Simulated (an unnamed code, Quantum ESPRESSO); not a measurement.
## Na3SBr (invented, antiperovskite type): band edges in two programs

How far can the band-edge numbers of Na3SBr (invented, antiperovskite type) be trusted? Compute them twice, with different programs.

Method: DFT LDA, scalar-relativistic, plane waves, GBRV ultrasoft pseudopotentials, in the first sound run; inputs show where later runs differ, in Quantum ESPRESSO 7.5 and the unnamed code.

### 1. Set-up

It takes space group Pm-3m (No. 221, cubic). Conventional cell: a = 5.106 Å, b = 5.106 Å, c = 5.106 Å, α = 90.00°, β = 90.00°, γ = 90.00°. Br has 12 Na at 3.61 Å nearest. S has 6 Na at 2.55 Å nearest. Nearest to Na lie 2 S at 2.55 Å and 8 Na at 3.61 Å and 4 Br at 3.61 Å. Farther neighbours and most contacts between anions are not listed.

As a file:

```cif
data_structure
_symmetry_space_group_name_H-M 'P 1'
_symmetry_Int_Tables_number 1
_cell_length_a 5.1056
_cell_length_b 5.1056
_cell_length_c 5.1056
_cell_angle_alpha 90.000
_cell_angle_beta 90.000
_cell_angle_gamma 90.000
_cell_volume 133.09
loop_
_atom_site_label
_atom_site_type_symbol
_atom_site_fract_x
_atom_site_fract_y
_atom_site_fract_z
_atom_site_occupancy
Br1 Br 0.00000 0.00000 0.00000 1
S2 S 0.50000 0.50000 0.50000 1
Na3 Na 0.50000 0.50000 0.00000 1
Na4 Na 0.50000 0.00000 0.50000 1
Na5 Na 0.00000 0.50000 0.50000 1
```

### 2. Ground state, Quantum ESPRESSO

The self-consistent density of the unstrained cell, on which its band runs build.

File scf.in:

```
&CONTROL
  calculation = 'scf'
  prefix      = 'x'
  outdir      = './tmp'
  pseudo_dir  = './pseudo'
  tprnfor     = .true.
  tstress     = .true.
/
&SYSTEM
  ibrav       = 0
  nat         = 5
  ntyp        = 3
  ecutwfc     = 45.0
  ecutrho     = 270.0
  occupations = 'fixed'
  nbnd        = 22
/
&ELECTRONS
  conv_thr         = 1.0d-12
  mixing_beta      = 0.7
  electron_maxstep = 100
/
ATOMIC_SPECIES
 Br     79.9040  Br.upf
 S      32.0600  S.upf
 Na     22.9898  Na.upf
CELL_PARAMETERS angstrom
     5.105596298    0.000000000    0.000000000
     0.000000000    5.105596298    0.000000000
     0.000000000    0.000000000    5.105596298
ATOMIC_POSITIONS crystal
 Br     0.000000000   0.000000000   0.000000000
 S      0.500000000   0.500000000   0.500000000
 Na     0.500000000   0.500000000   0.000000000
 Na     0.500000000   0.000000000   0.500000000
 Na     0.000000000   0.500000000   0.500000000
K_POINTS automatic
 4 4 4 0 0 0
```

Started as:

```console
> OMP_NUM_THREADS=1 mpirun -n 4 pw.x -nk 4 -in scf.in > scf.out
```

Log:

```text
Program PWSCF v.7.5

     This program is part of the open-source Quantum ESPRESSO suite
     for quantum simulation of materials; please cite
         "P. Giannozzi et al., J. Phys.:Condens. Matter 21 395502 (2009);
         "P. Giannozzi et al., J. Phys.:Condens. Matter 29 465901 (2017);
         "P. Giannozzi et al., J. Chem. Phys. 152 154105 (2020);
     in publications or presentations arising from this work. More details at

     Message from routine setup:
     using ibrav=0 with symmetry is DISCOURAGED, use correct ibrav instead

     G-vector sticks info
     --------------------
     sticks:   dense  smooth     PW     G-vecs:    dense   smooth      PW
     Sum        2001    1329    385                67283    36449    5743

     Using Slab Decomposition

     bravais-lattice index     =            0
     lattice parameter (alat)  =       9.6482  a.u.
     unit-cell volume          =     898.1234 (a.u.)^3
     number of atoms/cell      =            5
     number of atomic types    =            3
     number of electrons       =        40.00
     number of Kohn-Sham states=           22
     kinetic-energy cutoff     =      45.0000  Ry
     charge density cutoff     =     270.0000  Ry
     scf convergence threshold =      1.0E-12
     mixing beta               =       0.7000
     number of iterations used =            8  plain     mixing
     Exchange-correlation=  SLA  PZ   NOGX NOGC
                           (   1   1   0   0   0   0   0)

     celldm(1)=   9.648179  celldm(2)=   0.000000  celldm(3)=   0.000000
     celldm(4)=   0.000000  celldm(5)=   0.000000  celldm(6)=   0.000000

     crystal axes: (cart. coord. in units of alat)
               a(1) = (   1.000000   0.000000   0.000000 )
               a(2) = (   0.000000   1.000000   0.000000 )
               a(3) = (   0.000000   0.000000   1.000000 )

     reciprocal axes: (cart. coord. in units 2 pi/alat)
               b(1) = (  1.000000  0.000000  0.000000 )
               b(2) = (  0.000000  1.000000  0.000000 )
               b(3) = (  0.000000  0.000000  1.000000 )

     PseudoPot. # 1 for Br read from file:
     ./pseudo/Br.upf
     Pseudo is Ultrasoft + core correction, Zval =  7.0
     Using radial grid of  879 points,  6 beta functions with:
                l(1) =   0
                l(2) =   0
                l(3) =   1
                l(4) =   1
                l(5) =   2
                l(6) =   2
     Q(r) pseudized with  8 coefficients,  rinner =    1.100   1.100   1.100
                                                       1.100   1.100

     PseudoPot. # 2 for S  read from file:
     ./pseudo/S.upf
     Pseudo is Ultrasoft + core correction, Zval =  6.0
     Using radial grid of  907 points,  6 beta functions with:
                l(1) =   0
                l(2) =   0
                l(3) =   1
                l(4) =   1
                l(5) =   2
                l(6) =   2
     Q(r) pseudized with  8 coefficients,  rinner =    1.300   1.300   1.300
                                                       1.300   1.300

     PseudoPot. # 3 for Na read from file:
     ./pseudo/Na.upf
     Pseudo is Ultrasoft, Zval =  9.0
     Using radial grid of  819 points,  5 beta functions with:
                l(1) =   0
                l(2) =   0
                l(3) =   1
                l(4) =   1
                l(5) =   2
     Q(r) pseudized with  8 coefficients,  rinner =    1.250   1.250   1.250
                                                       1.250   1.250

     atomic species   valence    mass     pseudopotential
     Br                7.00    79.90400     Br( 1.00)
     S                 6.00    32.06000     S ( 1.00)
     Na                9.00    22.98980     Na( 1.00)

     48 Sym. Ops., with inversion, found

   Cartesian axes

     site n.     atom                  positions (alat units)
         1        Br     tau(   1) = (   0.0000000   0.0000000   0.0000000  )
         2        S      tau(   2) = (   0.5000000   0.5000000   0.5000000  )
         3        Na     tau(   3) = (   0.5000000   0.5000000   0.0000000  )
         4        Na     tau(   4) = (   0.5000000   0.0000000   0.5000000  )
         5        Na     tau(   5) = (   0.0000000   0.5000000   0.5000000  )

     number of k points=    10
                       cart. coord. in units 2pi/alat
        k(    1) = (   0.0000000   0.0000000   0.0000000), wk =   0.0312500
        k(    2) = (   0.0000000   0.0000000   0.2500000), wk =   0.1875000
        k(    3) = (   0.0000000   0.0000000  -0.5000000), wk =   0.0937500
        k(    4) = (   0.0000000   0.2500000   0.2500000), wk =   0.3750000
        k(    5) = (   0.0000000   0.2500000  -0.5000000), wk =   0.3750000
        k(    6) = (   0.0000000  -0.5000000  -0.5000000), wk =   0.0937500
        k(    7) = (   0.2500000   0.2500000   0.2500000), wk =   0.2500000
        k(    8) = (   0.2500000   0.2500000  -0.5000000), wk =   0.3750000
        k(    9) = (   0.2500000  -0.5000000  -0.5000000), wk =   0.1875000
        k(   10) = (  -0.5000000  -0.5000000  -0.5000000), wk =   0.0312500

     Dense  grid:    67283 G-vectors     FFT dimensions: (  54,  54,  54)

     Smooth grid:    36449 G-vectors     FFT dimensions: (  45,  45,  45)

     Initial potential from superposition of free atoms

     starting charge      39.9834, renormalised to      40.0000
     Starting wfcs are   23 randomized atomic wfcs

     per-process dynamical memory:    54.2 Mb

     Self-consistent Calculation

     iteration #  1     ecut=    45.00 Ry     beta= 0.70
     Davidson diagonalization with overlap
     ethr =  1.00E-02,  avg # of iterations =  3.1

     Threshold (ethr) on eigenvalues was too large:
     Diagonalizing with lowered threshold

     Davidson diagonalization with overlap
     ethr =  8.76E-04,  avg # of iterations =  1.3

     total energy              =    -356.32960542 Ry
     estimated scf accuracy    <       0.33682905 Ry

     iteration #  2     ecut=    45.00 Ry     beta= 0.70
     Davidson diagonalization with overlap
     ethr =  8.42E-04,  avg # of iterations =  3.3

     total energy              =    -356.41663254 Ry
     estimated scf accuracy    <       0.20897593 Ry

     iteration #  3     ecut=    45.00 Ry     beta= 0.70
     Davidson diagonalization with overlap
     ethr =  5.22E-04,  avg # of iterations =  2.2

     total energy              =    -356.46122256 Ry
     estimated scf accuracy    <       0.00397373 Ry

     iteration #  4     ecut=    45.00 Ry     beta= 0.70
     Davidson diagonalization with overlap
     ethr =  9.93E-06,  avg # of iterations =  8.6

     total energy              =    -356.46254356 Ry
     estimated scf accuracy    <       0.00060366 Ry

     iteration #  5     ecut=    45.00 Ry     beta= 0.70
     Davidson diagonalization with overlap
     ethr =  1.51E-06,  avg # of iterations =  3.3

     total energy              =    -356.46261180 Ry
     estimated scf accuracy    <       0.00002316 Ry

     iteration #  6     ecut=    45.00 Ry     beta= 0.70
     Davidson diagonalization with overlap
     ethr =  5.79E-08,  avg # of iterations =  3.9

     total energy              =    -356.46262050 Ry
     estimated scf accuracy    <       0.00000120 Ry

     iteration #  7     ecut=    45.00 Ry     beta= 0.70
     Davidson diagonalization with overlap
     ethr =  3.01E-09,  avg # of iterations =  4.6

     total energy              =    -356.46262116 Ry
     estimated scf accuracy    <       0.00000047 Ry

     iteration #  8     ecut=    45.00 Ry     beta= 0.70
     Davidson diagonalization with overlap
     ethr =  1.17E-09,  avg # of iterations =  2.0

     total energy              =    -356.46262115 Ry
     estimated scf accuracy    <       0.00000010 Ry

     iteration #  9     ecut=    45.00 Ry     beta= 0.70
     Davidson diagonalization with overlap
     ethr =  2.56E-10,  avg # of iterations =  3.3

     total energy              =    -356.46262118 Ry
     estimated scf accuracy    <          2.9E-10 Ry

     iteration # 10     ecut=    45.00 Ry     beta= 0.70
     Davidson diagonalization with overlap
     ethr =  7.29E-13,  avg # of iterations =  8.6

     total energy              =    -356.46262118 Ry
     estimated scf accuracy    <          6.1E-10 Ry

     iteration # 11     ecut=    45.00 Ry     beta= 0.70
     Davidson diagonalization with overlap
     ethr =  7.29E-13,  avg # of iterations =  2.8

     total energy              =    -356.46262118 Ry
     estimated scf accuracy    <          1.1E-10 Ry

     iteration # 12     ecut=    45.00 Ry     beta= 0.70
     Davidson diagonalization with overlap
     ethr =  2.65E-13,  avg # of iterations =  2.0

     total energy              =    -356.46262118 Ry
     estimated scf accuracy    <          7.0E-12 Ry

     iteration # 13     ecut=    45.00 Ry     beta= 0.70
     Davidson diagonalization with overlap
     ethr =  1.00E-13,  avg # of iterations =  2.2

     End of self-consistent calculation

          k = 0.0000 0.0000 0.0000 (  4625 PWs)   bands (ev):

   -48.4577 -48.4539 -48.4539 -20.9976 -20.9976 -20.9976 -20.9840 -20.9840
   -20.9840 -20.9318 -20.9318 -20.9318 -12.0018  -8.7734  -0.2684  -0.2684
    -0.2684   1.0911   1.0911   1.0911   3.4944   6.1308

          k = 0.0000 0.0000 0.2500 (  4609 PWs)   bands (ev):

   -48.4572 -48.4544 -48.4539 -20.9950 -20.9950 -20.9947 -20.9849 -20.9849
   -20.9842 -20.9377 -20.9334 -20.9334 -11.9916  -8.7356  -0.4471  -0.1793
    -0.1793   0.5407   0.9826   0.9826   4.4312   6.6405

          k = 0.0000 0.0000-0.5000 (  4524 PWs)   bands (ev):

   -48.4564 -48.4552 -48.4539 -20.9911 -20.9911 -20.9910 -20.9870 -20.9870
   -20.9844 -20.9444 -20.9350 -20.9350 -11.9814  -8.6970  -0.5872  -0.0689
    -0.0689   0.1179   0.8521   0.8521   5.8236   6.2641

          k = 0.0000 0.2500 0.2500 (  4571 PWs)   bands (ev):

   -48.4568 -48.4545 -48.4542 -20.9984 -20.9926 -20.9903 -20.9881 -20.9855
   -20.9792 -20.9517 -20.9351 -20.9252 -11.9830  -8.6939  -0.6052  -0.3898
    -0.1159   0.5122   0.9347   0.9604   4.9079   6.5584

          k = 0.0000 0.2500-0.5000 (  4560 PWs)   bands (ev):

   -48.4560 -48.4552 -48.4543 -20.9988 -20.9900 -20.9891 -20.9876 -20.9870
   -20.9762 -20.9610 -20.9369 -20.9223 -11.9743  -8.6515  -0.7403  -0.6247
    -0.0435   0.6205   0.8400   0.8769   5.5995   6.2068

          k = 0.0000-0.5000-0.5000 (  4540 PWs)   bands (ev):

   -48.4552 -48.4552 -48.4552 -21.0032 -20.9876 -20.9876 -20.9869 -20.9869
   -20.9722 -20.9720 -20.9391 -20.9164 -11.9672  -8.6048  -0.9017  -0.9017
    -0.0176   0.8570   0.8570   0.9024   5.2755   5.9809

          k = 0.2500 0.2500 0.2500 (  4569 PWs)   bands (ev):

   -48.4564 -48.4545 -48.4545 -21.0002 -20.9950 -20.9950 -20.9814 -20.9814
   -20.9780 -20.9661 -20.9259 -20.9259 -11.9755  -8.6508  -0.4880  -0.4663
    -0.4663   0.7269   0.7812   0.7812   5.4508   7.1520

          k = 0.2500 0.2500-0.5000 (  4590 PWs)   bands (ev):

   -48.4558 -48.4552 -48.4545 -20.9994 -20.9976 -20.9970 -20.9805 -20.9772
   -20.9766 -20.9756 -20.9267 -20.9212 -11.9681  -8.6068  -0.7140  -0.6069
    -0.2704   0.5441   0.6672   0.8711   5.9930   6.5812

          k = 0.2500-0.5000-0.5000 (  4588 PWs)   bands (ev):

   -48.4552 -48.4552 -48.4552 -21.0031 -20.9983 -20.9983 -20.9885 -20.9764
   -20.9764 -20.9720 -20.9251 -20.9164 -11.9618  -8.5611  -0.7273  -0.7273
    -0.2506   0.5617   0.6115   0.6115   6.0976   6.7709

          k =-0.5000-0.5000-0.5000 (  4632 PWs)   bands (ev):

   -48.4552 -48.4552 -48.4552 -21.0030 -21.0030 -21.0030 -20.9997 -20.9720
   -20.9720 -20.9720 -20.9164 -20.9164 -11.9563  -8.5164  -0.4528  -0.4528
    -0.4528   0.2666   0.2666   0.2666   7.2788   7.2788

     highest occupied, lowest unoccupied level (ev):     1.0911    3.4944

!    total energy              =    -356.46262118 Ry
     estimated scf accuracy    <          6.2E-15 Ry

     The total energy is the sum of the following terms:
     one-electron contribution =    -260.06926811 Ry
     hartree contribution      =     138.70896223 Ry
     xc contribution           =     -76.27680932 Ry
     ewald contribution        =    -158.82550598 Ry

     convergence has been achieved in  13 iterations

     Forces acting on atoms (cartesian axes, Ry/au):

     atom    1 type  1   force =     0.00000000    0.00000000    0.00000000
     atom    2 type  2   force =     0.00000000    0.00000000    0.00000000
     atom    3 type  3   force =     0.00000000    0.00000000    0.00000000
     atom    4 type  3   force =     0.00000000    0.00000000    0.00000000
     atom    5 type  3   force =     0.00000000    0.00000000    0.00000000

     Total force =     0.000000     Total SCF correction =     0.000000

     Computing stress (Cartesian axis) and pressure

          total   stress  (Ry/bohr**3)                   (kbar)     P=       -0.31
  -0.00000210   0.00000000   0.00000000           -0.31        0.00        0.00
   0.00000000  -0.00000210   0.00000000            0.00       -0.31        0.00
   0.00000000   0.00000000  -0.00000210            0.00        0.00       -0.31

     Writing all to output data dir ./tmp/x.save/ :
     XML data file, charge density, pseudopotentials, collected wavefunctions

   JOB DONE.
```

Elapsed: 14 s, on 4 MPI ranks of Intel Xeon Platinum 8488C (Sapphire Rapids), shared host; peak memory 0.17 GiB; 53 s of CPU time.

A gap read on the k-mesh alone can miss the band edges.

Numbers from this step:

| Item | Value |
| --- | --- |
| free energy | -4849.9210 eV |
| energy per atom | -969.9842 eV |
| volume per atom | 26.62 Å³ |
| pressure | -0.031 GPa |
| gap on the ground-state mesh | 2.403 eV |

At this level the gap is 2.40 eV on the k-mesh of the self-consistent run, which can miss the band edges.

(Continued in part 2 of 6.)

[Launcher and loader lines and one remark on files are left out of these logs.]

[Logs are printed without paths, hosts, clocks, repeated set-up lines and the standing remarks that a program may print on its own settings, such as how far it seeks lower states.]

[Hosts, paths, dates, database ids (printed as entryN), source tags and the programs' standing remarks are cut or masked in the printed files.]
